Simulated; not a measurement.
**Honeycomb InP monolayer in a perpendicular field**

Aim: how the honeycomb InP monolayer screens a field along its normal, and what the field does to its bands. A positive field points along +c.

Method: plane-wave DFT, PBE-D3(BJ), built-in PAW (set soft_1); PAW set soft_1.

### 1. Starting point

The cell holds 2 atoms: 1 P and 1 In. Its edges and angles: a = 4.250 Å, b = 4.250 Å, c = 32.000 Å, α = 90.0°, β = 90.0°, γ = 120.0°. Vacuum lies along c.

### 2. Relaxing the slab

The starting cell is a guess, so the in-plane lattice and the atoms are relaxed first, with the slab cut off from its images along the normal.

The input, input.yaml:

```yaml
crystal:
  lattice:
    - [4.25, 0.0, 0.0]
    - [-2.125, 3.6806079661, 0.0]
    - [0.0, 0.0, 31.9999999995]
  atoms:
    - { symbol: P, position: [0.6666666667, 0.3333333333, 0.4921875] }
    - { symbol: In, position: [0.3333333333, 0.6666666667, 0.5078125] }
  periodic: [true, true, false]
kpoints:
  mp_grid: { grid: [12, 12, 1] }
hamiltonian:
  xc: pbe
  dispersion: d3bj
  pseudopotentials: { kind: paw, paw: { folder: soft_1 } }
scf:
  occupations: { method: fermi_dirac, width: 0.05 }
  convergence: { dr2_threshold: 1.0e-09 }
relax:
  f_tol: 0.004
  max_steps: 90
  cell: {}
output:
  write_potential: true
  write_density: true
  volumetric_format: npy
```

Run with:

```
$ dft run input.yaml --threads 2 --pin off --max-ram 3072MiB --backend cpu --events-out ev --progress --plain --runs-dir out
```

Numbers of over 12 decimals in the logs are rounded to 6 here.

Log:

```text
Warning: relax.cell: scf.convergence.dr2_threshold = 1e-9 eV is looser than the 1.81405895691e-10 eV advised for a relaxation that steers and ends on the stress (1e-10 eV for each atom of the cell: 2, times the square of relax.cell.stress_2d_tol = 0.05 N/m over 10.5 Å (the atoms' height at the walk's start and 5 Å past either face), 4.762e-2 GPa, over a crystal's default 0.05). What an SCF threshold leaves in a stress goes as its square root, and in the free energy as the threshold itself, and one threshold admits the most on a small cell: [figures from the program's tests cut] Set scf.convergence.dr2_threshold to 1.81405895691e-10 eV or tighter. [rest of the remark cut]
Engine: dft, x86_64-unknown-linux-gnu
Pseudopotentials: kind: paw
Pseudopotential: P, paw, valence charge 5, recommended cutoff 420 eV (normal), soft_1/P.paw
Pseudopotential: In, paw, valence charge 13, recommended cutoff 420 eV (normal), soft_1/In.paw
Functional definition: PBE
  parameter kappa = 0.804
  parameter beta = 0.066725
  exchange = pbe_x(kappa = kappa, mu = beta*pi^2/3)
  correlation = pbe_c(beta = beta)
Crystal: 2 atoms, lattice volume = 500.563 Å³
Basis set: ecut = 420 eV, 9737 PW (Γ), exchange–correlation on 60×60×432 points (8 copies of the dense FFT grid, shifted against one another)
Bands: 13, of which v1, the nominal top of the filled ones, is band 9 counted from 1 (8 counted from 0)
Symmetry: 6 space group operations
Space group: P3m1 (ITA 156), of the structure as read, at distance tolerance 7.9e-5 Å
k-points: 19 of 144 (time reversal used)
Non-local potential: P, projectors of the file, l = 0: 2, l = 1: 2, l = 2: 1
Non-local potential: In, projectors of the file, l = 0: 2, l = 1: 2, l = 2: 2, l = 3: 1
PAW form: soft (Blöchl's): semilocal exchange-correlation on the pseudo side does not see the compensation charge
PAW one-centre angular grid: P, 110 points (default); XC on 64 Gauss nodes
PAW one-centre angular grid: In, 590 points (default); XC on 64 Gauss nodes
Initial density: superposition of atomic densities (neutral atoms: chi_scale 0, normalization atom)
Initial wavefunctions: pseudopotential atomic-orbital guess
Functional: x = pbe(κ = 0.804, μ = 0.219515), c = pbe(β = 0.066725)
SCF iter   1: F=—  HF=-6354.101219 eV  |F-HF|=—  |Δ(HF+E_count)|=         —  Δρ=1.38e-2  dr2=2.54e0  ethr=3.10e-3  ⟨swp⟩=11.5  Hψ=2528  notcnv=0
preconditioner: auto → none  [insulator: Δε(μ)=1.407 eV  Ē_g=13.604 eV  σ=0.050 eV  W_gap=1.00  n_scr=14 (ndim 8)  ℏωp=7.0 eV  f_vac=0.815  D(μ)=0.00/eV (n_scr^D=0)  ε∞_Penn≈1.3]
SCF iter   2: F=—  HF=-6353.862222 eV  |F-HF|=—  |Δ(HF+E_count)|=   2.39e-1  Δρ=9.82e-3  dr2=2.26e0  ethr=3.10e-3  ⟨swp⟩=4.8  Hψ=843  notcnv=0
SCF iter   3: F=—  HF=-6353.497016 eV  |F-HF|=—  |Δ(HF+E_count)|=   3.65e-1  Δρ=4.26e-3  dr2=2.37e-1  ethr=3.10e-3  ⟨swp⟩=4.9  Hψ=1042  notcnv=0
SCF iter   4: F=—  HF=-6353.456586 eV  |F-HF|=—  |Δ(HF+E_count)|=   4.04e-2  Δρ=2.11e-3  dr2=2.14e-2  ethr=1.31e-3  ⟨swp⟩=3.7  Hψ=634  notcnv=0
SCF iter   5: F=—  HF=-6353.455195 eV  |F-HF|=—  |Δ(HF+E_count)|=   1.39e-3  Δρ=3.11e-4  dr2=1.63e-3  ethr=1.19e-4  ⟨swp⟩=4.2  Hψ=672  notcnv=0
SCF iter   6: F=—  HF=-6353.455011 eV  |F-HF|=—  |Δ(HF+E_count)|=   1.84e-4  Δρ=8.11e-5  dr2=5.45e-5  ethr=9.03e-6  ⟨swp⟩=2.8  Hψ=480  notcnv=0
SCF iter   7: F=—  HF=-6353.455011 eV  |F-HF|=—  |Δ(HF+E_count)|=   9.13e-8  Δρ=1.42e-5  dr2=1.86e-6  ethr=3.03e-7  ⟨swp⟩=3.1  Hψ=467  notcnv=0
SCF iter   8: F=—  HF=-6353.454973 eV  |F-HF|=—  |Δ(HF+E_count)|=   3.79e-5  Δρ=5.51e-6  dr2=5.64e-7  ethr=1.03e-8  ⟨swp⟩=3.2  Hψ=515  notcnv=0
SCF iter   9: F=—  HF=-6353.454973 eV  |F-HF|=—  |Δ(HF+E_count)|=   5.84e-8  Δρ=1.65e-6  dr2=2.62e-8  ethr=3.13e-9  ⟨swp⟩=2.7  Hψ=464  notcnv=0
SCF iter  10: F=-6353.454973 eV  HF=-6353.454973 eV  |F-HF|=3.27e-11  |Δ(HF+E_count)|=   2.73e-9  Δρ=1.87e-7  dr2=2.47e-10  ethr=5.56e-12  ⟨swp⟩=11.1  Hψ=2319  notcnv=0
SCF 1 converged in 10 iterations: F = -6353.454973 eV  dr2 = 2.47e-10
  greatest PAW one-centre occupation: 0.982 electrons in one spin orbital (limit 2), on the In atom at site 1 (counted from 0), in its partial waves of l = 2
relax step   1: F+E_penalty+E_count = -6353.45497266 eV  Δ(F+E_penalty+E_count) = +0.000e0 eV  max|allowed force component| = 5.335e-2 eV/Å  Δτ_max = 0.0000 Å  P = -0.795 N/m  Ω = 500.563 Å³  fix = [c, alpha, beta]  reactions: c +0.000 N/m  (10 SCF iters, accepted)
Crystal: 2 atoms, lattice volume = 493.763 Å³
Basis set: ecut = 420 eV, 9593 PW (Γ), exchange–correlation on 60×60×432 points (8 copies of the dense FFT grid, shifted against one another)
Initial density: handed on by an earlier stage of this run
Initial wavefunctions: those handed on with the density
iter 1 solved again at ethr=5.68e-6 eV; its pass at ethr=3.10e-3 eV (dr2=1.02e-3 eV) is discarded
SCF iter   1: F=—  HF=-6353.462850 eV  |F-HF|=—  |Δ(HF+E_count)|=         —  Δρ=3.21e-4  dr2=1.32e-3  ethr=5.68e-6  ⟨swp⟩=3.7  Hψ=2318  notcnv=0
preconditioner: auto → none  [insulator: Δε(μ)=1.057 eV  Ē_g=13.832 eV  σ=0.050 eV  W_gap=1.00  n_scr=16 (ndim 8)  ℏωp=7.1 eV  f_vac=0.831  D(μ)=0.00/eV (n_scr^D=0)  ε∞_Penn≈1.3]
SCF iter   2: F=—  HF=-6353.462663 eV  |F-HF|=—  |Δ(HF+E_count)|=   1.87e-4  Δρ=2.12e-4  dr2=9.86e-4  ethr=5.68e-6  ⟨swp⟩=3.1  Hψ=467  notcnv=0
SCF iter   3: F=—  HF=-6353.462507 eV  |F-HF|=—  |Δ(HF+E_count)|=   1.56e-4  Δρ=8.50e-5  dr2=1.45e-4  ethr=5.48e-6  ⟨swp⟩=3.1  Hψ=441  notcnv=0
SCF iter   4: F=—  HF=-6353.462481 eV  |F-HF|=—  |Δ(HF+E_count)|=   2.60e-5  Δρ=3.95e-5  dr2=7.53e-6  ethr=8.04e-7  ⟨swp⟩=2.5  Hψ=444  notcnv=0
SCF iter   5: F=—  HF=-6353.462479 eV  |F-HF|=—  |Δ(HF+E_count)|=   1.67e-6  Δρ=1.03e-5  dr2=3.38e-7  ethr=4.18e-8  ⟨swp⟩=2.9  Hψ=463  notcnv=0
SCF iter   6: F=—  HF=-6353.462440 eV  |F-HF|=—  |Δ(HF+E_count)|=   3.90e-5  Δρ=2.03e-6  dr2=2.27e-8  ethr=1.88e-9  ⟨swp⟩=2.8  Hψ=493  notcnv=0
SCF iter   7: F=—  HF=-6353.462440 eV  |F-HF|=—  |Δ(HF+E_count)|=   1.12e-8  Δρ=4.76e-7  dr2=1.53e-9  ethr=1.26e-10  ⟨swp⟩=2.5  Hψ=468  notcnv=0
SCF iter   8: F=-6353.462440 eV  HF=-6353.462440 eV  |F-HF|=8.46e-11  |Δ(HF+E_count)|=   1.23e-9  Δρ=1.11e-7  dr2=5.44e-11  ethr=5.56e-12  ⟨swp⟩=12.1  Hψ=1903  notcnv=0
SCF 2 converged in 8 iterations: F = -6353.462440 eV  dr2 = 5.44e-11
relax step   2: F+E_penalty+E_count = -6353.46244024 eV  Δ(F+E_penalty+E_count) = -7.468e-3 eV  max|allowed force component| = 1.700e-2 eV/Å  Δτ_max = 0.0004 Å  P = -0.307 N/m  Ω = 493.763 Å³  energy of the carried Pulay correction = +7.677e-5 eV  fix = [c, alpha, beta]  reactions: c -0.000 N/m  (8 SCF iters, accepted)
Crystal: 2 atoms, lattice volume = 489.453 Å³
Basis set: ecut = 420 eV, 9437 PW (Γ), exchange–correlation on 60×60×432 points (8 copies of the dense FFT grid, shifted against one another)
iter 1 solved again at ethr=2.21e-6 eV; its pass at ethr=3.10e-3 eV (dr2=3.97e-4 eV) is discarded
SCF iter   1: F=—  HF=-6353.463886 eV  |F-HF|=—  |Δ(HF+E_count)|=         —  Δρ=2.05e-4  dr2=5.47e-4  ethr=2.21e-6  ⟨swp⟩=3.7  Hψ=2283  notcnv=0
preconditioner: auto → none  [insulator: Δε(μ)=1.137 eV  Ē_g=13.858 eV  σ=0.050 eV  W_gap=1.00  n_scr=16 (ndim 8)  ℏωp=7.1 eV  f_vac=0.832  D(μ)=0.00/eV (n_scr^D=0)  ε∞_Penn≈1.3]
SCF iter   2: F=—  HF=-6353.463813 eV  |F-HF|=—  |Δ(HF+E_count)|=   7.23e-5  Δρ=1.41e-4  dr2=4.45e-4  ethr=2.21e-6  ⟨swp⟩=3.0  Hψ=465  notcnv=0
SCF iter   3: F=—  HF=-6353.463742 eV  |F-HF|=—  |Δ(HF+E_count)|=   7.14e-5  Δρ=5.46e-5  dr2=6.08e-5  ethr=2.21e-6  ⟨swp⟩=3.2  Hψ=441  notcnv=0
SCF iter   4: F=—  HF=-6353.463733 eV  |F-HF|=—  |Δ(HF+E_count)|=   8.65e-6  Δρ=2.50e-5  dr2=3.12e-6  ethr=3.38e-7  ⟨swp⟩=2.5  Hψ=458  notcnv=0
SCF iter   5: F=—  HF=-6353.463733 eV  |F-HF|=—  |Δ(HF+E_count)|=   6.53e-8  Δρ=6.57e-6  dr2=1.30e-7  ethr=1.74e-8  ⟨swp⟩=2.7  Hψ=466  notcnv=0
SCF iter   6: F=—  HF=-6353.463696 eV  |F-HF|=—  |Δ(HF+E_count)|=   3.76e-5  Δρ=1.38e-6  dr2=1.06e-8  ethr=7.21e-10  ⟨swp⟩=2.7  Hψ=486  notcnv=0
SCF iter   7: F=-6353.463696 eV  HF=-6353.463696 eV  |F-HF|=8.55e-11  |Δ(HF+E_count)|=   6.35e-9  Δρ=3.05e-7  dr2=7.03e-10  ethr=5.56e-12  ⟨swp⟩=10.9  Hψ=2253  notcnv=0
SCF 3 converged in 7 iterations: F = -6353.463696 eV  dr2 = 7.03e-10
relax step   3: F+E_penalty+E_count = -6353.46369555 eV  Δ(F+E_penalty+E_count) = -1.255e-3 eV  max|allowed force component| = 4.110e-3 eV/Å  Δτ_max = 0.0012 Å  P = +0.019 N/m  Ω = 489.453 Å³  energy of the carried Pulay correction = +1.260e-4 eV  fix = [c, alpha, beta]  reactions: c +0.000 N/m  (7 SCF iters, accepted)
[...]
relax step   4: F+E_penalty+E_count = -6353.46370063 eV  Δ(F+E_penalty+E_count) = -5.086e-6 eV  max|allowed force component| = 1.807e-4 eV/Å  Δτ_max = 0.0009 Å  P = -0.000 N/m  Ω = 489.629 Å³  energy of the carried Pulay correction = +1.239e-4 eV  fix = [c, alpha, beta]  reactions: c -0.000 N/m  (7 SCF iters, accepted)
Initial wavefunctions: pseudopotential atomic-orbital guess (no wavefunctions were taken with the density)
iter 1 solved again at ethr=1.89e-6 eV; its pass at ethr=3.10e-3 eV (dr2=3.40e-4 eV) is discarded
SCF iter   1: F=—  HF=-6353.463616 eV  |F-HF|=—  |Δ(HF+E_count)|=         —  Δρ=8.07e-6  dr2=7.50e-8  ethr=1.89e-6  ⟨swp⟩=4.7  Hψ=3473  notcnv=0
eigensolver tolerance schedule: the retry pair's looser diagonalisation over-reported the residual by 4528.07 of it (diagonalisation noise at an unbounded share of the residual, at the tolerance the schedule requests for it); recorded, not acted on — ethr = c·dr2/N_el stays at c = 1.0e-1
SCF iter   2: F=—  HF=-6353.463578 eV  |F-HF|=—  |Δ(HF+E_count)|=   3.79e-5  Δρ=3.81e-6  dr2=4.10e-8  ethr=4.17e-10  ⟨swp⟩=5.4  Hψ=832  notcnv=0
SCF iter   3: F=—  HF=-6353.463578 eV  |F-HF|=—  |Δ(HF+E_count)|=   6.94e-9  Δρ=1.82e-6  dr2=2.65e-8  ethr=2.28e-10  ⟨swp⟩=3.1  Hψ=454  notcnv=0
SCF iter   4: F=—  HF=-6353.463578 eV  |F-HF|=—  |Δ(HF+E_count)|=   1.64e-9  Δρ=1.04e-6  dr2=1.90e-8  ethr=1.47e-10  ⟨swp⟩=3.0  Hψ=438  notcnv=0
SCF iter   5: F=-6353.463578 eV  HF=-6353.463578 eV  |F-HF|=2.69e-10  |Δ(HF+E_count)|=   2.96e-9  Δρ=3.31e-7  dr2=5.52e-10  ethr=5.56e-12  ⟨swp⟩=15.1  Hψ=2604  notcnv=0
SCF 5 converged in 5 iterations: F = -6353.463578 eV  dr2 = 5.52e-10
relax step   5: F+E_penalty+E_count = -6353.46357804 eV  Δ(F+E_penalty+E_count) = +1.226e-4 eV  max|allowed force component| = 1.724e-4 eV/Å  Δτ_max = 0.0000 Å  P = -0.001 N/m  Ω = 489.629 Å³  fix = [c, alpha, beta]  reactions: c -0.000 N/m  stress off target by 8.78e-4 N/m on what of the cell is left free  SCF on the basis re-selected at this cell (its energy is not comparable with the rows above)  (5 SCF iters)
basis re-selected at this cell: Δ(F+E_penalty+E_count) = +1.226e-4 eV, ΔP = -0.000 N/m vs the last step (what re-selecting the basis moved, of the pressure what is left beyond the Pulay correction that the steps carried, after the strain that the cell walked since its last selection, with what the two solves' SCF thresholds leave and, on support functions, any second-order correction that the steps lacked; it is no m [...]
SCF converged after 5 iterations
Free energy (F): -6353.463578 eV
Harris-Foulkes:  -6353.463578 eV  (|F-HF|=2.69e-10)
Internal energy: -6353.463578 eV  (E = F + TS)
E sigma→0 (E₀):  -6353.463578 eV
Entropy (-TS):   -0.000000 eV (-0.000 meV/atom)
Fermi energy:    -4.551880 eV
--- Per-component energies (eV) ---
  E_band       = -263.111581
  E_kinetic    = 284.813531
  E_local      = -15324.484984  (includes V_loc(G=0)·N_el)
  E_nonlocal   = 359.476304
  E_hartree    = 7424.986400
  E_xc         = -214.271146
  E_vxc        = -148.181798  (∫ρ·V_xc dr)
  E_paw        = -4767.397885  (= ΣΔE_a)
  E_vpaw       = -284.707418  (= ΣTr[D̂ρ^β])
  E_aug_tail   = 0.000149  (compensation charges beyond the density's cutoff)
  E_ewald      = 5883.672780
  E_disp       = -0.258727  (pairwise vdW)
  E_smearing   = -0.000000  (= −TS)
  E_closure    = -0.000000  (closes the sum)
  Σ components = -6353.463578   (vs F -6353.463578, Δ=0.00e0)
--- Forces (eV/Å), atoms counted from 1 ---
  atom   1  P      0.00000000     0.00000000    -0.00016748
  atom   2  In    -0.00000000    -0.00000000     0.00017741
  max |Σ_I F_I| component: 9.93e-6 eV/Å
--- 2D stress c σ (N/m, compression-positive) ---
       -0.000878       0.000000      -0.000000
        0.000000      -0.000878       0.000000
       -0.000000       0.000000      -0.000000
  P = ½ c Tr σ = -0.0009 N/m
--- Band table (eV; the first three rows and the last of 19) ---
  k-point 0: bands = [... 5 lower, -15.2411, -7.1267, -5.3314, -5.3314, -4.0181, -1.6234, -0.3544, -0.1659]
  k-point 1: bands = [... 5 lower, -15.1818, -7.1400, -5.9333, -5.4503, -3.4647, -1.5467, -0.3128, -0.2594]
  k-point 2: bands = [... 5 lower, -15.0077, -7.5255, -6.4526, -5.7408, -2.8522, -1.4435, -0.3274, -0.0316]
  k-point 18: bands = [... 5 lower, -13.6990, -10.2983, -8.0176, -5.1561, -3.0086, 0.2584, 0.3349, 1.6374]
  the weakly bound empty levels are not read free of the cell's end (no_gap_told)
--- Relaxed structure (4 steps of the walk, 4 accepted, 1 SCFs on fresh bases) ---
  F+E_penalty+E_count = -6353.46357804 eV   max|allowed force component| = 1.724e-4 eV/Å   (the final SCF, on the basis selected at the relaxed cell)
  cell:  # Å, volume = 489.6294 Å³
    - [4.203329, 0.0, 0]
    - [-2.101665, 3.640190, 0]
    - [0, 0, 31.9999999995]
  atoms:
    - { symbol: P, position: [0.666667, 0.333333, 0.492134] }
    - { symbol: In, position: [0.333333, 0.666667, 0.507866] }
```

Run time: 37 s. Hardware: 2 threads of Intel Xeon Platinum 8375C at 2.90GHz (Ice Lake), shared host; peak memory 0.69 GiB.

The steps of the relaxation:

```csv
step,energy less that of the first step (eV),largest force component (eV/Å),volume (Å³)
1,0.0000,0.0534,500.56
2,-0.0075,0.0170,493.76
3,-0.0087,0.0041,489.45
4,-0.0087,0.0002,489.63
5*,-0.0086,0.0002,489.63
```

Relaxation steps marked * repeat the geometry before them on a plane-wave basis chosen anew for their cell, so energy and pressure can jump there.

The run keeps the 6 symmetry operations that it works with, so distortions that break them were not tested.

```csv
cell as run,before,after,change
a (Å),4.250,4.203,-1.1 %
b (Å),4.250,4.203,-1.1 %
```

Final coordinates:

```cif
data_structure
_symmetry_space_group_name_H-M 'P 1'
_symmetry_Int_Tables_number 1
_cell_length_a 4.2033
_cell_length_b 4.2033
_cell_length_c 32.0000
_cell_angle_alpha 90.000
_cell_angle_beta 90.000
_cell_angle_gamma 120.000
_cell_volume 489.63
loop_
_atom_site_label
_atom_site_type_symbol
_atom_site_fract_x
_atom_site_fract_y
_atom_site_fract_z
_atom_site_occupancy
P1 P 0.66667 0.33333 0.49213 1
In2 In 0.33333 0.66667 0.50787 1
```

The lattice constant a goes from 4.250 to 4.203 Å.

(Continued in part 2 of 2.)

[Logs are printed without paths, hosts, clocks, repeated set-up lines and the standing remarks that a program may print on its own settings, such as how far it seeks lower states.]

[Hosts, paths, dates, database ids (printed as entryN), source tags and the programs' standing remarks are cut or masked in the printed files.]

[Maps of the electrostatic potential energy from the program leave out the sawtooth potential of an applied field or a dipole correction, so their vacuum need not be flat; planar profiles and work functions include it.]
